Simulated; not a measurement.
# Pt(111) / 2 layers Au(111) / Pt(111): conductance against the thread count

Aim: how far does the thread count move the conductance of Pt(111) / 2 layers Au(111) / Pt(111), and what does each rung cost?

Main program and level: unnamed code; plane-wave DFT, PBE, PAW files; ballistic transport by layer matching (Landauer), zero bias.

## 1. Starting point

The cell holds 12 atoms: 10 Pt and 2 Au. Cell: a = 2.773 Å, b = 2.773 Å, c = 27.735 Å, α = 90.0°, β = 90.0°, γ = 120.0°. It derives from Pt and Au. Regions: lead, 10 atoms (10 Pt); films, 2 atoms (2 Au). The structure is stacked along c, and the current runs across the ab planes.

## 2. Rung 1

This rung of a ladder sets the thread count to 1. Energies from -0.27 to 0.27 eV in steps of 0.036 eV cover the slope of the Fermi function at 300 K, so the program can form a conductance.

File input.yaml:

```yaml
crystal:
  lattice:
    - [2.7731313745, 0.0, 0.0]
    - [-1.3865656872, 2.4016022183, 0.0]
    - [0.0, 0.0, 27.734893649]
  atoms:
    - { symbol: Pt, position: [0.0, 0.0, 0.0408195595] }
    - { symbol: Pt, position: [0.3333333333, 0.6666666667, 0.1224586786] }
    - { symbol: Pt, position: [0.6666666667, 0.3333333333, 0.2040977977] }
    - { symbol: Pt, position: [0.0, 0.0, 0.2857369168] }
    - { symbol: Au, position: [0.3333333333, 0.6666666667, 0.3724586786] }
    - { symbol: Au, position: [0.6666666667, 0.3333333333, 0.4642630832] }
    - { symbol: Pt, position: [0.0, 0.0, 0.550984845] }
    - { symbol: Pt, position: [0.3333333333, 0.6666666667, 0.6326239641] }
    - { symbol: Pt, position: [0.6666666667, 0.3333333333, 0.7142630832] }
    - { symbol: Pt, position: [0.0, 0.0, 0.7959022023] }
    - { symbol: Pt, position: [0.3333333333, 0.6666666667, 0.8775413214] }
    - { symbol: Pt, position: [0.6666666667, 0.3333333333, 0.9591804405] }
kpoints:
  mp_grid: { grid: [13, 13, 1] }
hamiltonian:
  xc: pbe
scf:
  occupations: { method: fermi_dirac, width: 0.1 }
output:
  transmission:
    leads: [[0, 1]]
    kmesh: [20, 20]
    e_range: [-0.27, 0.27]
    de: 0.036
```

Run with:

```
$ dft run input.yaml --threads 1 --pin off --max-ram 12288MiB --backend cpu --events-out ev --progress --plain --runs-dir out
```

Numbers of over 12 decimals in the logs are rounded to 6 here.

Output:

```text
Engine: dft, aarch64-unknown-linux-gnu
Pseudopotentials: kind: paw
Pseudopotential: Pt, paw, valence charge 18, recommended cutoff 420 eV (normal), Pt.paw
Pseudopotential: Au, paw, valence charge 19, recommended cutoff 420 eV (normal), Au.paw
Functional definition: PBE
  parameter kappa = 0.804
  parameter beta = 0.066725
  exchange = pbe_x(kappa = kappa, mu = beta*pi^2/3)
  correlation = pbe_c(beta = beta)
Crystal: 12 atoms, lattice volume = 184.713 Å³
Basis set: ecut = 420 eV, 3621 PW (Γ)
Bands: 131, of which v1, the nominal top of the filled ones, is band 109 counted from 1 (108 counted from 0)
Symmetry: 12 space group operations
Space group: P-3m1 (ITA 164), of the structure as read, at distance tolerance 5.7e-5 Å
k-points: 21 of 169
Non-local potential: Pt, projectors of the file, l = 0: 3, l = 1: 2, l = 2: 2, l = 3: 1
Non-local potential: Au, projectors of the file, l = 0: 3, l = 1: 2, l = 2: 2, l = 3: 1
PAW form: soft (Blöchl's): semilocal exchange-correlation on the pseudo side does not see the compensation charge
PAW one-centre angular grid: Pt, 590 points (default); XC on 64 Gauss nodes
PAW one-centre angular grid: Au, 590 points (default); XC on 64 Gauss nodes
Initial density: superposition of atomic densities (neutral atoms: chi_scale 0, normalization atom), corrected by the library's trained network
Initial wavefunctions: pseudopotential atomic-orbital guess
Functional: x = pbe(κ = 0.804, μ = 0.219515), c = pbe(β = 0.066725)
SCF iter   1: F=—  HF=-151528.675944 eV  |F-HF|=—  |Δ(HF+E_count)|=         —  Δρ=4.81e-3  dr2=1.65e-1  ethr=1.77e-3  ⟨swp⟩=5.1  Hψ=8896  notcnv=0  defer=111
preconditioner: auto → Kerker (q_TF=auto, 2.805 Å⁻¹)  [metal: Δε(μ)=0.003 eV  Ē_g=9.280 eV  σ=0.100 eV  W_gap=0.01  n_scr=78 (ndim 8)  ℏωp=30.2 eV  f_vac=0.000  D(μ)=17.96/eV (n_scr^D=210)]
SCF iter   2: F=—  HF=-151528.681897 eV  |F-HF|=—  |Δ(HF+E_count)|=   5.95e-3  Δρ=2.50e-3  dr2=5.96e-2  ethr=7.57e-5  ⟨swp⟩=1.0  Hψ=3172  notcnv=0  defer=117
SCF iter   3: F=—  HF=-151528.681248 eV  |F-HF|=—  |Δ(HF+E_count)|=   6.49e-4  Δρ=5.35e-4  dr2=1.13e-2  ethr=2.73e-5  ⟨swp⟩=1.0  Hψ=2556  notcnv=0  defer=117
SCF iter   4: F=—  HF=-151528.680675 eV  |F-HF|=—  |Δ(HF+E_count)|=   5.73e-4  Δρ=1.76e-4  dr2=2.21e-3  ethr=5.16e-6  ⟨swp⟩=1.0  Hψ=2556  notcnv=0  defer=117
SCF iter   5: F=—  HF=-151528.680643 eV  |F-HF|=—  |Δ(HF+E_count)|=   3.24e-5  Δρ=7.77e-5  dr2=5.56e-4  ethr=1.02e-6  ⟨swp⟩=1.0  Hψ=2556  notcnv=0  defer=117
SCF iter   6: F=—  HF=-151528.680635 eV  |F-HF|=—  |Δ(HF+E_count)|=   7.53e-6  Δρ=3.27e-5  dr2=3.49e-5  ethr=2.55e-7  ⟨swp⟩=1.0  Hψ=2556  notcnv=0  defer=117
SCF iter   7: F=—  HF=-151528.681185 eV  |F-HF|=—  |Δ(HF+E_count)|=   5.49e-4  Δρ=8.94e-6  dr2=2.29e-6  ethr=1.60e-8  ⟨swp⟩=1.0  Hψ=2586  notcnv=0  defer=117
SCF iter   8: F=-151528.681185 eV  HF=-151528.681185 eV  |F-HF|=1.06e-8  |Δ(HF+E_count)|=   1.43e-8  Δρ=2.83e-6  dr2=2.08e-8  ethr=4.59e-11  ⟨swp⟩=7.9  Hψ=8426  notcnv=0
SCF 1 converged in 8 iterations: F = -151528.681185 eV  dr2 = 2.08e-8
  greatest PAW one-centre occupation: 1.000 electrons in one spin orbital (limit 2), on the Au atom at site 5 (counted from 0), in its partial waves of l = 0
transmission: 212 of 2112 steps passed
transmission: 423 of 2112 steps passed
[...]
transmission: 2112 of 2112 steps passed
SCF converged after 8 iterations
Free energy (F): -151528.681185 eV
Harris-Foulkes:  -151528.681185 eV  (|F-HF|=1.06e-8)
Internal energy: -151528.112669 eV  (E = F + TS)
E sigma→0 (E₀):  -151528.396927 eV
Entropy (-TS):   -0.568516 eV (-47.376 meV/atom)
Fermi energy:    22.874659 eV
--- Per-component energies (eV) ---
  E_band       = -1697.485503
  E_kinetic    = 7594.795586
  E_local      = -18248.809957  (includes V_loc(G=0)·N_el)
  E_nonlocal   = 2146.672500
  E_hartree    = 7001.045206
  E_xc         = -3078.147168
  E_vxc        = -3584.857297  (∫ρ·V_xc dr)
  E_paw        = -113953.463779  (= ΣΔE_a)
  E_vpaw       = -3607.386403  (= ΣTr[D̂ρ^β])
  E_aug_tail   = 0.004877  (compensation charges beyond the density's cutoff)
  E_ewald      = -32990.209933
  E_smearing   = -0.568516  (= −TS)
  E_closure    = 0.000000  (closes the sum)
  Σ components = -151528.681185   (vs F -151528.681185, Δ=0.00e0)
--- Band table (eV; the first three rows and the last of 21) ---
  k-point 0: bands = [... 105 lower, 21.2621, 21.2621, 21.4294, 21.4294, 21.7406, 21.7406, 22.0696, 22.0696, ... 18 higher]
  k-point 1: bands = [... 105 lower, 21.2519, 21.3587, 21.3889, 21.4925, 21.7282, 21.7502, 21.9847, 22.1102, ... 18 higher]
  k-point 2: bands = [... 105 lower, 21.1757, 21.4006, 21.5894, 21.5980, 21.8221, 22.1271, 22.3209, 22.4838, ... 18 higher]
  k-point 20: bands = [... 105 lower, 22.6860, 22.7328, 22.9007, 25.9251, 26.5409, 26.6481, 27.1380, 27.3148, ... 18 higher]
--- Transmission ---
  basis      : 61 plane waves across, 48 finite elements along
  points     : 44, standing for a mesh of 20 x 20
  filling    : by the input's occupations and mesh, since the crystals that have channels conduct as metals do. If one of these is a semiconductor, that mesh has misplaced its level
  energies   : 16 from -0.270000 to 0.270000 eV about the Fermi level, 0.036000 eV apart; the leads are filled to 0.000000 eV, and channels, transmission and decay are at 0.018000 eV
  crystal 0  : Pt1, at the sites [0, 1], period 2.2643 Å, over 22.64 Å; its Hamiltonian steps by up to 1.2 meV
    offset         : up to 0.0000 Å between an atom of the period and one for which it stands
    filled         : 5.5 meV over the level at which it is neutral
    channels       : 1.692500e0 a spin
    conductance    : 1.9898e15 S/m² at 300 K; may be off by some 0.0 % by where its bands' edges are placed, 5.9 % from the k-mesh, 0.8 % from the distance to neutral
    slowest decay  : 0.1345 /Å at (0.3500, 0.3000)
  junction   : crystal 0 to crystal 0, -1.57 to 23.90 Å
    transmission   : 5.293516e-1 a spin
    conductance    : 6.3132e14 S/m² at 300 K (6.3689e14 on every other point, 6.3312e14 on every other energy)
    error estimate : 0.3 % from the energy spacing and 0.3 % from band edges of the leads and from resonances (wavevectors taken as independent; lower de), 4.8 % from the k-mesh, 0.4 % from the steps of its leads' Hamiltonians or their offsets (lay more layers), 0.4 % from the distance to neutral
    resistance     : 1.0823e-3 Ω µm² beyond half of each lead's own
```

The job ended after 3.4 min (1 thread of Arm Neoverse N1, shared host; peak memory 0.65 GiB).

Numbers from this step:

| Item | Value |
| --- | --- |
| free energy | -151528.6812 eV |
| energy at zero smearing | -151528.3969 eV |
| Fermi energy | 22.87 eV |
| cell area | 6.660 Å² |
| step of the lead's potential | 1.2 meV |
| ballistic conductance of the lead | 1.99e15 S/m² |
| estimated errors of the lead's conductance | 0, 5.9, 0.8 % (band edges, k-mesh, distance from neutral) |
| lead conductance per cell | 1.710 G₀ |
| conductance of the junction | 6.31e14 S/m² |
| junction conductance per cell | 0.5427 G₀ |
| estimated errors of the junction's conductance | 0.3, 0.3, 4.8, 0.4, 0.4 % (energy step, band edges, k-mesh, leads' steps, distance from neutral) |
| area resistance that the stack adds (contact term taken off, spin by spin) | 1.082 fΩ m² |

Per spin. Transmission, zone mean against energy, zero at the Fermi level:

| energy (eV) | transmission, zone mean |
| --- | --- |
| -0.270 | 0.619 |
| -0.234 | 0.616 |
| -0.198 | 0.602 |
| -0.162 | 0.593 |
| -0.126 | 0.592 |
| -0.090 | 0.594 |
| -0.054 | 0.591 |
| -0.018 | 0.548 |
| 0.018 | 0.529 |
| 0.054 | 0.528 |
| 0.090 | 0.526 |
| 0.126 | 0.525 |
| 0.162 | 0.535 |
| 0.198 | 0.540 |
| 0.234 | 0.557 |
| 0.270 | 0.583 |

Per spin. Table of open channels, zone mean, lead by energy, zero at the Fermi level:

| energy (eV) | open channels, zone mean, lead |
| --- | --- |
| -0.270 | 1.90 |
| -0.234 | 1.93 |
| -0.198 | 1.99 |
| -0.162 | 2.09 |
| -0.126 | 2.03 |
| -0.090 | 1.96 |
| -0.054 | 1.83 |
| -0.018 | 1.79 |
| 0.018 | 1.69 |
| 0.054 | 1.57 |
| 0.090 | 1.48 |
| 0.126 | 1.40 |
| 0.162 | 1.42 |
| 0.198 | 1.28 |
| 0.234 | 1.15 |
| 0.270 | 1.13 |

Transmission over k1 and k2. At -0.0180 eV from the Fermi level (the log's summary may quote the solved energy on the other side of it).

Ten even steps from '0' (0.00) to '9' (1.00):
```
14555445554100011000
15999111999510000000
15999999999951000000
15999999999995110001
34199999999991431001
14199998889999141000
15199987667899915100
15999986545689999510
15999986433468999951
24999997530357999994
11599998643346899995
10159999865456899995
10015199987667899915
10001419999888999914
31001341999999999914
11000115999999999995
10000001599999999995
10000000159991119995
10001100014555445554
21111311112111131111
```
Columns: k1 (b1) from -0.5 to 0.45; rows upwards: k2 (b2) from -0.5 to 0.45.

The lead's potential steps by 1.2 meV from period to period, small in itself. The program estimates the junction's conductance to 4.8 % from the k-mesh, 0.4 % from the leads' distance from neutral and 0.4 % from their steps.

By hand: 1/G − 1/G_lead = 1/0.6313 − 1/1.990 = 1.08 fΩ m² with G in 10¹⁵ S/m².

## 3. Rung 2

This rung of a ladder sets the thread count to 2.

input.yaml is that of step 2.

Run with:

```
$ dft run input.yaml --threads 2 --pin off --max-ram 12288MiB --backend cpu --events-out ev --progress --plain --runs-dir out
```

Output:

```text
[...]
Crystal: 12 atoms, lattice volume = 184.713 Å³
Basis set: ecut = 420 eV, 3621 PW (Γ)
Bands: 131, of which v1, the nominal top of the filled ones, is band 109 counted from 1 (108 counted from 0)
Symmetry: 12 space group operations
[...]
k-points: 21 of 169
[...]
--- Transmission ---
  basis      : 61 plane waves across, 48 finite elements along
  points     : 44, standing for a mesh of 20 x 20
[...]
filled         : 5.5 meV over the level at which it is neutral
    channels       : 1.692500e0 a spin
[...]
slowest decay  : 0.1345 /Å at (0.3500, 0.3000)
  junction   : crystal 0 to crystal 0, -1.57 to 23.90 Å
    transmission   : 5.293516e-1 a spin
[...]
resistance     : 1.0823e-3 Ω µm² beyond half of each lead's own
[key lines of the parts left out:]
SCF converged after 8 iterations
Free energy (F): -151528.681185 eV
Fermi energy:    22.874659 eV
```

Run time: 2.7 min. Hardware: 2 threads; peak memory 0.73 GiB.

The conductance of the junction is 6.3e14 S/m², 0 % under the 6.3e14 S/m² of the last finished run, within the error estimates, leads' steps apart, of 4.8 and 4.8 %.

## 4. Rung 3

This rung of a ladder sets the thread count to 4.

input.yaml is that of step 3.

Run with:

```
$ dft run input.yaml --threads 4 --pin off --max-ram 12288MiB --backend cpu --events-out ev --progress --plain --runs-dir out
```

Output:

```text
[...]
Crystal: 12 atoms, lattice volume = 184.713 Å³
Basis set: ecut = 420 eV, 3621 PW (Γ)
Bands: 131, of which v1, the nominal top of the filled ones, is band 109 counted from 1 (108 counted from 0)
Symmetry: 12 space group operations
[...]
k-points: 21 of 169
[...]
--- Transmission ---
  basis      : 61 plane waves across, 48 finite elements along
  points     : 44, standing for a mesh of 20 x 20
[...]
filled         : 5.5 meV over the level at which it is neutral
    channels       : 1.692500e0 a spin
[...]
slowest decay  : 0.1345 /Å at (0.3500, 0.3000)
  junction   : crystal 0 to crystal 0, -1.57 to 23.90 Å
    transmission   : 5.293516e-1 a spin
[...]
resistance     : 1.0823e-3 Ω µm² beyond half of each lead's own
[key lines of the parts left out:]
SCF converged after 8 iterations
Free energy (F): -151528.681185 eV
Fermi energy:    22.874659 eV
```

Wall time 77 s (4 threads); peak memory 0.93 GiB; 3.7 min of CPU time.

Per spin. Table of transmission, zone mean by energy, zero at the Fermi level:

(Unchanged from step 2.)

The conductance of the junction is 6.3e14 S/m², 0 % under the 6.3e14 S/m² of the last finished run, within the error estimates, leads' steps apart, of 4.8 and 4.8 %.

## 5. Rung 4

This rung of a ladder sets the thread count to 8.

input.yaml is that of step 4.

Run with:

```
$ dft run input.yaml --threads 8 --pin off --max-ram 12288MiB --backend cpu --events-out ev --progress --plain --runs-dir out
```

Output:

```text
[...]
Crystal: 12 atoms, lattice volume = 184.713 Å³
Basis set: ecut = 420 eV, 3621 PW (Γ)
Bands: 131, of which v1, the nominal top of the filled ones, is band 109 counted from 1 (108 counted from 0)
Symmetry: 12 space group operations
[...]
k-points: 21 of 169
[...]
--- Transmission ---
  basis      : 61 plane waves across, 48 finite elements along
  points     : 44, standing for a mesh of 20 x 20
[...]
filled         : 5.5 meV over the level at which it is neutral
    channels       : 1.692500e0 a spin
[...]
slowest decay  : 0.1345 /Å at (0.3500, 0.3000)
  junction   : crystal 0 to crystal 0, -1.57 to 23.90 Å
    transmission   : 5.293516e-1 a spin
[...]
resistance     : 1.0823e-3 Ω µm² beyond half of each lead's own
[key lines of the parts left out:]
SCF converged after 8 iterations
Free energy (F): -151528.681185 eV
Fermi energy:    22.874659 eV
```

Run time: 40 s. Hardware: 8 threads; peak memory 1.3 GiB.

The conductance of the junction is 6.3e14 S/m², 0 % under the 6.3e14 S/m² of the last finished run, within the error estimates, leads' steps apart, of 4.8 and 4.8 %.

## 6. All levels side by side

Times are wall times on the hardware named with each run. Results by setting:

| no. | rung | conductance of the junction (S/m²) | area resistance that the stack adds (contact term taken off, spin by spin) (fΩ m²) | time | memory (GiB) |
| --- | --- | --- | --- | --- | --- |
| 1 | 1 | 6.31e14 | 1.082 | 3.4 min | 0.65 |
| 2 | 2 | 6.31e14 | 1.082 | 2.7 min | 0.73 |
| 3 | 4 | 6.31e14 | 1.082 | 77 s | 0.93 |
| 4 | 8 | 6.31e14 | 1.082 | 40 s | 1.3 |

The runs together. Table of transmission, zone mean, 1 = 2 = 4 = 8 by energy, zero at the Fermi level:

| energy (eV) | transmission, zone mean, 1 = 2 = 4 = 8 |
| --- | --- |
| -0.270 | 0.619 |
| -0.234 | 0.616 |
| -0.198 | 0.602 |
| -0.162 | 0.593 |
| -0.126 | 0.592 |
| -0.090 | 0.594 |
| -0.054 | 0.591 |
| -0.018 | 0.548 |
| 0.018 | 0.529 |
| 0.054 | 0.528 |
| 0.090 | 0.526 |
| 0.126 | 0.525 |
| 0.162 | 0.535 |
| 0.198 | 0.540 |
| 0.234 | 0.557 |
| 0.270 | 0.583 |

## 7. Outcome

* conductance, thread count 1: 0.6313×10¹⁵ S/m²
* conductance, thread count 2: 0.6313×10¹⁵ S/m²
* conductance, thread count 4: 0.6313×10¹⁵ S/m²
* conductance, thread count 8: 0.6313×10¹⁵ S/m²

**Reading.** Over the ladder the conductance spans 0 %. From 1 to 8 threads the wall time goes from 3.4 min to 40 s, a factor of 5.0; the host was shared, so this is rough. The conductance moves by 0 % at most.

[Logs are printed without paths, hosts, clocks, repeated set-up lines and the standing remarks that a program may print on its own settings, such as how far it seeks lower states.]

[Hosts, paths, dates, database ids (printed as entryN), source tags and the programs' standing remarks are cut or masked in the printed files.]
